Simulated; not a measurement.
# Simulated STM of 1T-HfO2 on Al(111), part 2 of 3

Wanted: filled- and empty-state images of 1T-HfO2 on Al(111).

Plane-wave DFT, PBE-D3(BJ), built-in PAW (the session's first sound run).

So far, work function, upper face (eV): step 2 (relaxing the slab) 3.85.

### 3. Band densities for the images

This step: plane-wave DFT, PBE-D3(BJ), built-in PAW; Tersoff-Hamann images.

In the Tersoff-Hamann model the current follows the density of the states between the Fermi level and the bias, at the tip's place. That density is a faint tail, so the mesh is dense, empty bands are added and converged tightly, and narrow windows give the spectrum.

Input file input.yaml:

```yaml
crystal:
  lattice:
    - [5.6118446165, 0.0, 0.0]
    - [-2.8059223083, 4.86, 0.0]
    - [0.0, 0.0, 29.5333966465]
  atoms:
    - { symbol: Al, position: [0.0, 0.0, 0.2878097667] }
    - { symbol: Al, position: [0.0, 0.5, 0.2878097667] }
    - { symbol: Al, position: [0.5, 0.0, 0.2878097667] }
    - { symbol: Al, position: [0.5, 0.5, 0.2878097667] }
    - { symbol: Al, position: [0.3333333333, 0.1666666667, 0.366983477] }
    - { symbol: Al, position: [0.3333333333, 0.6666666667, 0.366983477] }
    - { symbol: Al, position: [0.8333333333, 0.1666666667, 0.366983477] }
    - { symbol: Al, position: [0.8333333333, 0.6666666667, 0.366983477] }
    - { symbol: Al, position: [0.1676893491, 0.3337284295, 0.4443997855] }
    - { symbol: Al, position: [0.1666666667, 0.8333333333, 0.4443801069] }
    - { symbol: Al, position: [0.6662715705, 0.3339609196, 0.4443997855] }
    - { symbol: Al, position: [0.6660390804, 0.8323106509, 0.4443997855] }
    - { symbol: Al, position: [-0.0002676296, -2.03515e-05, 0.5228731796] }
    - { symbol: Al, position: [2.03515e-05, 0.499752722, 0.5228731796] }
    - { symbol: Al, position: [0.500247278, 0.0002676296, 0.5228731796] }
    - { symbol: Al, position: [0.5, 0.5, 0.5249368824] }
    - { symbol: O, position: [0.5, 0.5, 0.628963201] }
    - { symbol: O, position: [0.8333333333, 0.1666666667, 0.6293420716] }
    - { symbol: O, position: [0.1666666667, 0.8333333333, 0.6293422376] }
    - { symbol: Hf, position: [0.4999811993, 0.1665271748, 0.6620696208] }
    - { symbol: Hf, position: [0.8334728252, 0.8334540244, 0.6620696208] }
    - { symbol: Hf, position: [0.1665459756, 0.5000188007, 0.6620696208] }
    - { symbol: O, position: [0.4999854146, 0.8330460019, 0.6950368006] }
    - { symbol: O, position: [0.8330605874, 0.5000145854, 0.6950368006] }
    - { symbol: O, position: [0.1669539981, 0.1669394126, 0.6950368006] }
kpoints:
  mp_grid: { grid: [12, 12, 1] }
hamiltonian:
  xc: pbe
  dispersion: d3bj
scf:
  occupations: { method: fermi_dirac, width: 0.05 }
  convergence: { dr2_threshold: 1.0e-09 }
  n_extra_bands: 46
efield:
  axis: 3
  dipole_correction: true
  ramp_position: 0.97
  ramp_width: 0.06
output:
  band_densities:
    - { e_range: [-0.1, 0] }
    - { e_range: [-0.5, 0] }
    - { e_range: [-1.0, 0] }
    - { e_range: [0, 0.1] }
    - { e_range: [0, 0.5] }
    - { e_range: [0, 1.0] }
    - { e_range: [-2.0, -1.8] }
    - { e_range: [-1.8, -1.6] }
    - { e_range: [-1.6, -1.4] }
    - { e_range: [-1.4, -1.2] }
    - { e_range: [-1.2, -1.0] }
    - { e_range: [-1.0, -0.8] }
    - { e_range: [-0.8, -0.6] }
    - { e_range: [-0.6, -0.4] }
    - { e_range: [-0.4, -0.2] }
    - { e_range: [-0.2, 0.0] }
    - { e_range: [0.0, 0.2] }
    - { e_range: [0.2, 0.4] }
    - { e_range: [0.4, 0.6] }
    - { e_range: [0.6, 0.8] }
    - { e_range: [0.8, 1.0] }
    - { e_range: [1.0, 1.2] }
    - { e_range: [1.2, 1.4] }
    - { e_range: [1.4, 1.6] }
    - { e_range: [1.6, 1.8] }
    - { e_range: [1.8, 2.0] }
  band_residual_tolerance: 0.0001
  dos: { projected: true, e_range: [-5, 4] }
  write_potential: true
  write_density: true
  volumetric_format: npy
```

The run is started by

```
$ dft run input.yaml --threads 4 --pin off --max-ram 6144MiB --backend cpu --events-out ev --progress --plain --runs-dir out
```

Numbers of over 12 decimals in the logs are rounded to 6 here.

The program printed:

```text
[...]
Crystal: 25 atoms, lattice volume = 805.481 Å³
Basis set: ecut = 420 eV, 15771 PW (Γ)
Bands: 127, of which v1, the nominal top of the filled ones, is band 81 counted from 1 (80 counted from 0)
Symmetry: 3 space group operations
[...]
k-points: 26 of 144 (time reversal used)
[...]
SCF iter   1: F=—  HF=-59185.951531 eV  |F-HF|=—  |Δ(HF+E_count)|=         —  Δρ=2.06e-3  dr2=6.82e-1  ethr=1.77e-3  p=-0.165 e·Å  D=-3.71e-2 V/Å  ΔV_dip=1.10 eV  dr2_dipole=2.51e-1  V_vac-E_F(+/−)=5.03/3.93 eV  ⟨swp⟩=7.2  Hψ=15051  notcnv=0  defer=615
[...]
SCF iter  12: F=-59185.886719 eV  HF=-59185.886719 eV  |F-HF|=1.75e-10  |Δ(HF+E_count)|=   3.67e-9  Δρ=1.63e-7  dr2=4.55e-10  ethr=1.00e-12  p=0.031 e·Å  D=6.87e-3 V/Å  ΔV_dip=-0.20 eV  dr2_dipole=3.75e-11  V_vac-E_F(+/−)=3.83/4.04 eV  ⟨swp⟩=24.5  Hψ=22010  notcnv=0
SCF 1 converged in 12 iterations: F = -59185.886719 eV  dr2 = 4.55e-10
[...]
SCF converged after 12 iterations
Free energy (F): -59185.886719 eV
[...]
Internal energy: -59185.834331 eV  (E = F + TS)
E sigma→0 (E₀):  -59185.860525 eV
Entropy (-TS):   -0.052389 eV (-2.096 meV/atom)
Fermi energy:    2.783910 eV
Dipole field:    D = 0.006878 V/Å  (p = 0.030618 e·Å, saw-weighted, corrected)
Work function:   Φ+ = 3.8335 eV   Φ− = 4.0366 eV
[...]
--- Band table (eV; the first three rows and the last of 26) ---
  k-point 0: bands = [... 77 lower, 0.8308, 0.8308, 0.8518, 2.2291, 2.6899, 2.6899, 2.7756, 2.8281, ... 42 higher]
  k-point 1: bands = [... 77 lower, 1.1087, 1.1236, 1.4904, 1.9840, 2.2701, 2.3429, 2.3972, 3.2321, ... 42 higher]
  k-point 2: bands = [... 77 lower, 1.4068, 1.5990, 1.6202, 2.0731, 2.1177, 2.3901, 2.6598, 3.2543, ... 42 higher]
  k-point 25: bands = [... 77 lower, 1.1732, 2.1161, 2.1228, 3.3113, 3.6119, 3.6249, 3.6299, 4.0072, ... 42 higher]
--- Band densities, each state counted as filled ---
  window                                       electrons  max residual (eV)  cut levels
  e_range: [-0.1, 0]                            1.041667             4.4e-6           0
  e_range: [-0.5, 0]                            4.125000             4.4e-6           0
  e_range: [-1, 0]                              7.111111             4.4e-6           0
  e_range: [0, 0.1]                             0.277778             8.0e-6           0
  e_range: [0, 0.5]                             3.791667             3.5e-5           0
  e_range: [0, 1]                               9.236111             3.5e-5           0
  e_range: [-2, -1.8]                           1.152778             8.6e-7           0
  e_range: [-1.8, -1.6]                         1.083333             8.0e-7           0
  e_range: [-1.6, -1.4]                         1.083333             8.0e-7           0
  e_range: [-1.4, -1.2]                         0.833333             7.6e-7           0
  e_range: [-1.2, -1]                           1.583333             1.3e-6           0
  e_range: [-1, -0.8]                           1.583333             2.8e-6           0
  e_range: [-0.8, -0.6]                         0.805556             1.1e-6           0
  e_range: [-0.6, -0.4]                         1.263889             1.4e-6           0
  e_range: [-0.4, -0.2]                         1.750000             2.0e-6           0
  e_range: [-0.2, 0]                            1.708333             4.4e-6           0
  e_range: [0, 0.2]                             1.208333             3.5e-5           0
  e_range: [0.2, 0.4]                           1.708333             3.1e-5           0
  e_range: [0.4, 0.6]                           1.486111             3.2e-5           0
  e_range: [0.6, 0.8]                           1.458333             2.6e-5           0
  e_range: [0.8, 1]                             3.375000             3.0e-5           0
  e_range: [1, 1.2]                             4.013889             3.1e-5           0
  e_range: [1.2, 1.4]                           2.666667             3.5e-5           0
  e_range: [1.4, 1.6]                           1.972222             2.5e-5           0
  e_range: [1.6, 1.8]                           2.625000             3.1e-5           0
  e_range: [1.8, 2]                             2.944444             3.3e-5           0
```

Run time: 2.5 min. Hardware: 4 threads of Arm Neoverse V1, shared host; peak memory 4.2 GiB.

In the SCF lines HF is the Harris–Foulkes energy and dr2 the Hartree energy of the density residual, in eV; the loop may stop once dr2 is under the threshold and the program's other checks hold. Hψ counts applications of the Hamiltonian.

This step gave:

| Property | Result |
| --- | --- |
| energy at zero smearing | -59185.8605 eV |
| work function, upper face | 3.833 eV |
| work function, lower face | 4.037 eV |
| dipole along the normal | 0.03062 e·Å |
| decay constant at -0.1 V | 1.094 Å⁻¹ |
| decay constant at -0.5 V | 1.065 Å⁻¹ |
| decay constant at -1 V | 1.064 Å⁻¹ |
| decay constant at +0.1 V | 1.214 Å⁻¹ |
| decay constant at +0.5 V | 1.281 Å⁻¹ |
| decay constant at +1 V | 1.219 Å⁻¹ |
| step between the vacuum levels | -0.2031 eV |

Tip height over the top atom over a1 and a2. Constant current at the density 1.330e-10 e/Å^3, sample bias +0.1 V.

Ten even steps from '0' (4.93 Å) to '9' (5.05 Å):
```
87666777765444467899
87767776654333578999
87777665432224679999
77777665421124689998
66677665321124678887
66777765311124566666
56788865310123445555
67899864210012233344
68999864200001112235
79999753100000111245
89998642000011112346
78876421001222223456
77764210123444434456
66542111245666544456
54321113467877654455
44321235689987654444
44322356899987654444
54434568999976544555
65545678999865445666
76656678887654456778
```
Columns: a1 from 0 to 0.95; rows upwards: a2 from 0 to 0.95.

Tip height over the top atom over a1 and a2. Constant current at the density 3.156e-07 e/Å^3, sample bias +0.5 V.

Values in Å, 12 rows by 16 columns, each cell a mean:
```
3.06 2.96 2.86 2.83 2.89 2.94 2.96 2.94 2.89 2.85 2.87 2.95 3.07 3.14 3.16 3.14
3.03 2.91 2.81 2.78 2.83 2.86 2.86 2.85 2.83 2.86 2.95 3.06 3.16 3.20 3.19 3.14
2.94 2.84 2.81 2.85 2.90 2.91 2.89 2.86 2.86 2.92 3.02 3.12 3.18 3.19 3.15 3.07
2.86 2.89 2.97 3.04 3.06 3.04 2.98 2.92 2.88 2.93 3.02 3.08 3.11 3.08 3.02 2.93
2.93 3.03 3.11 3.16 3.15 3.10 3.01 2.91 2.85 2.89 2.94 2.98 2.98 2.94 2.88 2.86
3.03 3.13 3.19 3.21 3.17 3.09 2.98 2.86 2.80 2.83 2.87 2.89 2.87 2.84 2.84 2.90
3.09 3.16 3.18 3.17 3.09 2.99 2.89 2.84 2.87 2.92 2.93 2.92 2.87 2.84 2.86 2.96
3.06 3.09 3.09 3.05 2.97 2.91 2.90 2.95 3.03 3.06 3.05 3.00 2.91 2.85 2.87 2.96
2.96 2.97 2.95 2.91 2.88 2.91 3.00 3.09 3.15 3.16 3.12 3.04 2.91 2.83 2.83 2.90
2.85 2.85 2.83 2.84 2.90 3.01 3.11 3.18 3.21 3.18 3.11 3.00 2.84 2.77 2.78 2.82
2.90 2.87 2.84 2.85 2.95 3.06 3.14 3.18 3.17 3.11 3.02 2.90 2.81 2.81 2.86 2.90
3.00 2.93 2.87 2.86 2.95 3.04 3.09 3.10 3.06 2.98 2.89 2.85 2.90 2.98 3.03 3.04
```
Columns: a1 from 0 to 0.95; rows upwards: a2 from 0 to 0.95.

Tip height over the top atom over a1 and a2. Constant current at the density 1.159e-09 e/Å^3, sample bias -0.1 V.

Ten even steps from '0' (4.983 Å) to '9' (5.008 Å):
```
99999999999877678899
99999999998766678999
99999998887665678999
99999988776544567899
89999887654333466788
89999876532222346678
89999865321001245678
99999764200000235678
99998642000000235789
99997631000001246789
99986420000002356789
88875320000023466788
88764321001234567788
77654322223456667888
76665433446677777888
77666555667888788887
77777666789988888888
88887778999988888888
99988889999988878888
99988899999987777889
```
Columns: a1 from 0 to 0.95; rows upwards: a2 from 0 to 0.95.

Tip height over the top atom over a1 and a2. Constant current at the density 6.494e-07 e/Å^3, sample bias -0.5 V.

Ten even steps from '_' (2.965 Å) to '@' (3.016 Å):
```
%%##**++====++**##%%@@@@%%##****##%%%%@@
%%**++------++**%%@@@@@@%%%%####%%@@@@%%
**++--------++##%%@@@@@@%%%%##%%%%@@@@%%
**==------==**##@@@@@@%%%%####%%%%@@%%##
++==----==++##%%@@@@%%##******##%%%%%%##
**++++++**##%%%%%%##**++==++**####%%%%##
##******##%%%%##**++==------++**##%%%%##
%%##%%%%%%%%##**++--::....--++**%%@@@@%%
%%%%%%@@@@%%##++--..____..--++##@@@@@@@@
@@@@@@@@%%##**--..______::==**%%@@@@@@@@
%%%%@@%%%%**++--..____..--++##%%@@@@@@%%
##%%%%%%##**==--::....--==**%%%%%%%%####
**########**++==------++**##%%%%##******
++**##%%%%##**++++++****######**++======
++**%%%%%%%%##****####%%%%##**++==----==
++##%%@@@@@@%%####%%%%%%%%##++==::::::==
**%%@@@@@@@@%%%%%%@@@@@@%%**==--::::--==
##@@@@@@@@%%%%%%%%@@@@%%##**==--::--==**
%%@@@@%%########%%%%@@%%##**========**##
@@%%%%##**++****%%%%@@%%##**++++++**##%%
```
Columns: a1 from 0 to 0.95; rows upwards: a2 from 0 to 0.95.

Density over a1 and a2. Constant height 5 Å over the top atom, sample bias -1 V.

Values in units of 1e-8 e/Å³, 12 rows by 16 columns, each cell a mean:
```
1.4 1.4 1.4 1.4 1.4 1.4 1.4 1.4 1.4 1.4 1.4 1.4 1.4 1.4 1.4 1.4
1.4 1.4 1.4 1.4 1.4 1.4 1.4 1.4 1.4 1.4 1.4 1.4 1.4 1.4 1.4 1.4
1.4 1.4 1.4 1.4 1.4 1.4 1.4 1.4 1.4 1.4 1.4 1.4 1.4 1.4 1.4 1.4
1.4 1.4 1.4 1.4 1.4 1.4 1.4 1.4 1.4 1.4 1.4 1.4 1.4 1.4 1.4 1.4
1.4 1.4 1.4 1.4 1.4 1.4 1.4 1.4 1.4 1.4 1.4 1.4 1.4 1.4 1.4 1.4
1.4 1.4 1.4 1.4 1.4 1.4 1.4 1.4 1.4 1.4 1.4 1.4 1.4 1.4 1.4 1.4
1.4 1.4 1.4 1.4 1.4 1.4 1.4 1.4 1.4 1.4 1.4 1.4 1.4 1.4 1.4 1.4
1.4 1.4 1.4 1.4 1.4 1.4 1.4 1.4 1.4 1.4 1.4 1.4 1.4 1.4 1.4 1.4
1.4 1.4 1.4 1.4 1.4 1.4 1.4 1.4 1.4 1.4 1.4 1.4 1.4 1.4 1.4 1.4
1.4 1.4 1.4 1.4 1.4 1.4 1.4 1.4 1.4 1.4 1.4 1.4 1.4 1.4 1.4 1.4
1.4 1.4 1.4 1.4 1.4 1.4 1.4 1.4 1.4 1.4 1.4 1.4 1.4 1.4 1.4 1.4
1.4 1.4 1.4 1.4 1.4 1.4 1.4 1.4 1.4 1.4 1.4 1.4 1.4 1.4 1.4 1.4
```
Columns: a1 from 0 to 0.95; rows upwards: a2 from 0 to 0.95.

The local density of states 4 A over the top atom by energy, zero at the Fermi level; values in e/(Å³ eV):

| energy (eV) | mean over the cell | over O (atom 23) | over Hf (atom 20) |
| --- | --- | --- | --- |
| -1.90 | 2.6e-9 | 2.0e-9 | 3.1e-9 |
| -1.70 | 1.6e-9 | 1.6e-9 | 1.4e-9 |
| -1.50 | 4.7e-9 | 4.2e-9 | 5.2e-9 |
| -1.30 | 2.0e-9 | 2.0e-9 | 2.3e-9 |
| -1.10 | 5.3e-9 | 5.6e-9 | 5.1e-9 |
| -0.90 | 2.7e-9 | 3.2e-9 | 2.5e-9 |
| -0.70 | 2.3e-9 | 2.0e-9 | 2.4e-9 |
| -0.50 | 2.9e-7 | 2.9e-7 | 2.9e-7 |
| -0.30 | 2.3e-7 | 2.3e-7 | 2.3e-7 |
| -0.10 | 5.5e-8 | 5.5e-8 | 5.7e-8 |
| -0.05 | 1.0e-7 | 1.0e-7 | 1.1e-7 |
| 0.05 | 1.4e-8 | 1.2e-8 | 1.9e-8 |
| 0.10 | 2.5e-8 | 2.1e-8 | 3.2e-8 |
| 0.30 | 3.1e-8 | 1.4e-8 | 4.5e-8 |
| 0.50 | 8.7e-8 | 5.9e-8 | 1.4e-7 |
| 0.70 | 7.1e-7 | 4.2e-7 | 9.8e-7 |
| 0.90 | 4.0e-6 | 2.8e-6 | 5.6e-6 |
| 1.10 | 2.2e-5 | 2.0e-5 | 2.5e-5 |
| 1.30 | 7.9e-6 | 7.0e-6 | 9.6e-6 |
| 1.50 | 4.5e-5 | 4.4e-5 | 4.6e-5 |
| 1.70 | 6.6e-5 | 6.5e-5 | 6.8e-5 |
| 1.90 | 5.2e-5 | 5.1e-5 | 5.4e-5 |

States from -0.1 to 0 eV. Table of planar mean of the window's density by height over the top atom:

| height over the top atom (Å) | planar mean of the window's density (e/Å³) |
| --- | --- |
| 1.50 | 3.1e-6 |
| 1.75 | 1.6e-6 |
| 2.00 | 8.9e-7 |
| 2.25 | 5.0e-7 |
| 2.50 | 2.8e-7 |
| 2.75 | 1.6e-7 |
| 3.00 | 9.3e-8 |
| 3.25 | 5.3e-8 |
| 3.50 | 3.1e-8 |
| 3.75 | 1.8e-8 |
| 4.00 | 1.0e-8 |
| 4.25 | 6.0e-9 |
| 4.50 | 3.5e-9 |
| 4.75 | 2.0e-9 |
| 5.00 | 1.2e-9 |
| 5.25 | 6.6e-10 |
| 5.50 | 3.8e-10 |
| 5.75 | 2.1e-10 |
| 6.00 | 1.1e-10 |
| 6.25 | 5.4e-11 |
| 6.50 | 2.2e-11 |
| 6.75 | 6.3e-12 |
| 7.00 | 1.2e-12 |
| 7.25 | 5.5e-12 |

Projected DOS per atom over height of the atomic layer and energy from the Fermi level. Layers: Al4 Al4 Al4 Al4 O3 Hf3 O3 from below.

Values in states/eV, 22 rows by 7 columns, each cell a mean:
```
0.42 0.44 0.44 0.41 0.06 0.28 0.06
0.44 0.37 0.37 0.44 0.04 0.18 0.03
0.56 0.48 0.47 0.54 0.07 1.82 0.08
0.55 0.48 0.47 0.52 0.15 2.04 0.17
0.46 0.34 0.33 0.43 0.31 2.45 0.32
0.49 0.43 0.42 0.48 0.19 1.59 0.18
0.40 0.33 0.33 0.37 0.19 2.14 0.18
0.54 0.44 0.43 0.53 0.19 1.81 0.19
0.46 0.41 0.41 0.46 0.04 0.27 0.03
0.42 0.32 0.32 0.41 0.02 0.04 0.01
0.56 0.45 0.44 0.55 0.02 0.02 0.00
0.36 0.29 0.29 0.36 0.01 0.01 0.00
0.45 0.42 0.42 0.45 0.01 0.01 0.00
0.33 0.25 0.24 0.32 0.01 0.00 0.00
0.37 0.36 0.36 0.37 0.01 0.00 0.00
0.38 0.32 0.32 0.38 0.02 0.00 0.00
0.45 0.41 0.41 0.44 0.03 0.00 0.01
0.37 0.36 0.36 0.36 0.04 0.00 0.01
0.33 0.27 0.27 0.32 0.03 0.00 0.01
0.35 0.36 0.36 0.33 0.50 0.03 0.49
0.33 0.31 0.31 0.32 1.58 0.09 1.75
0.30 0.31 0.31 0.30 0.91 0.16 0.99
```
Columns: height of the atomic layer (Å) from 8.5 to 20.5 (not evenly spaced); rows upwards: energy from the Fermi level (eV) from -4.97 to 3.92.

Band density in the ca plane at fractional y = 0.500, with atoms of Al and O and Hf within 0.2 Å of it.

Ten steps, logarithmic in the rise over the least value, from '0' (0.00 × 1e-3 Å⁻³) to '9' (6.89 × 1e-3 Å⁻³), each cell a mean:
```
88888887788767998753211112321000000000000000
88888887889888998653210014541000000000000000
88888887889999987643110014542000000000000000
88888877889998887643101002431000000000000000
88888887889999987641012211100000000000000000
88888887889988987632433332100000000000000000
88888887789767898526965443100000000000000000
88888887789766898527976443200000000000000000
88888887889878997634754433100000000000000000
88888887889999987642212333210000000000000000
88888887889999887653322333210000000000000000
88888888889999987655444334421000000000000000
88888888889999998765554434421000000000000000
88888888889878998765444433321000000000000000
88778887788667998754323321210000000000000000
```
Columns run along c (16.0 Å, from fractional 0.37 to 0.92 of the cell), rows up along a (5.6 Å). Atoms in or near the plane, at fractional coordinates: Al at (0.52, 0.00), Al at (0.52, 0.50), O at (0.63, 0.50), Hf at (0.66, 0.17), O at (0.70, 0.83).

Band density in the ca plane at fractional y = 0.500, with atoms of Al and O and Hf within 0.2 Å of it.

Values in units of 1e-2 Å⁻³, 8 rows by 16 columns, each cell a mean:
```
1.4 1.3 1.4 1.4 1.0 1.7 0.4 0.0 0.0 0.1 0.0 0.0 0.0 0.0 0.0 0.0
1.6 1.6 1.6 1.4 1.8 1.4 0.3 0.0 0.0 0.2 0.0 0.0 0.0 0.0 0.0 0.0
1.6 1.5 1.6 1.4 1.7 1.4 0.3 0.0 0.0 0.0 0.0 0.0 0.0 0.0 0.0 0.0
1.3 1.3 1.5 1.4 0.8 1.5 0.3 0.9 0.2 0.0 0.0 0.0 0.0 0.0 0.0 0.0
1.4 1.3 1.5 1.4 1.0 1.6 0.3 0.5 0.2 0.0 0.0 0.0 0.0 0.0 0.0 0.0
1.6 1.6 1.6 1.4 1.8 1.4 0.3 0.1 0.1 0.1 0.0 0.0 0.0 0.0 0.0 0.0
1.6 1.5 1.6 1.5 1.7 1.6 0.5 0.2 0.1 0.1 0.0 0.0 0.0 0.0 0.0 0.0
1.4 1.2 1.4 1.3 0.7 1.8 0.5 0.1 0.1 0.0 0.0 0.0 0.0 0.0 0.0 0.0
```
Columns run along c (16.0 Å, from fractional 0.37 to 0.92 of the cell), rows up along a (5.6 Å). Atoms in or near the plane, at fractional coordinates: Al at (0.52, 0.00), Al at (0.52, 0.50), O at (0.63, 0.50), Hf at (0.66, 0.17), O at (0.70, 0.83).

Band density in the ca plane at fractional y = 0.500, with atoms of Al and O and Hf within 0.2 Å of it.

Values in units of 1e-2 Å⁻³, 8 rows by 16 columns, each cell a mean:
```
2.3 2.1 2.5 2.7 1.9 2.9 0.7 0.1 0.0 0.1 0.0 0.0 0.0 0.0 0.0 0.0
2.8 2.7 2.7 2.6 3.1 2.3 0.5 0.0 0.0 0.2 0.0 0.0 0.0 0.0 0.0 0.0
2.7 2.6 2.7 2.6 3.0 2.4 0.4 0.0 0.1 0.0 0.0 0.0 0.0 0.0 0.0 0.0
2.1 2.0 2.4 2.7 1.4 2.5 0.4 1.3 0.3 0.1 0.0 0.0 0.0 0.0 0.0 0.0
2.3 2.1 2.5 2.7 1.9 2.6 0.4 0.8 0.2 0.1 0.0 0.0 0.0 0.0 0.0 0.0
2.8 2.8 2.8 2.5 3.1 2.3 0.5 0.1 0.1 0.1 0.0 0.0 0.0 0.0 0.0 0.0
2.7 2.6 2.8 2.6 3.0 2.6 0.7 0.2 0.2 0.2 0.0 0.0 0.0 0.0 0.0 0.0
2.1 1.9 2.4 2.7 1.4 3.0 0.8 0.1 0.1 0.1 0.0 0.0 0.0 0.0 0.0 0.0
```
Columns run along c (16.0 Å, from fractional 0.37 to 0.92 of the cell), rows up along a (5.6 Å). Atoms in or near the plane, at fractional coordinates: Al at (0.52, 0.00), Al at (0.52, 0.50), O at (0.63, 0.50), Hf at (0.66, 0.17), O at (0.70, 0.83).

By hand: a state at energy E under a flat barrier decays with κ = 0.512 √(barrier in eV) Å⁻¹. For the window at +0.1 V the mean barrier is 3.83 − (+0.05) = 3.78 eV, so κ = 1.00 Å⁻¹ for states at the zone centre; the fit gives 1.21 Å⁻¹. It is larger, as for states with momentum along the surface, which decay faster.

Over the biases and setpoints the corrugation runs from 0.0069 to 0.47 Å.

(Continued in part 3 of 3.)

[Logs are printed without paths, hosts, clocks, repeated set-up lines and the standing remarks that a program may print on its own settings, such as how far it seeks lower states.]

[Hosts, paths, dates, database ids (printed as entryN), source tags and the programs' standing remarks are cut or masked in the printed files.]
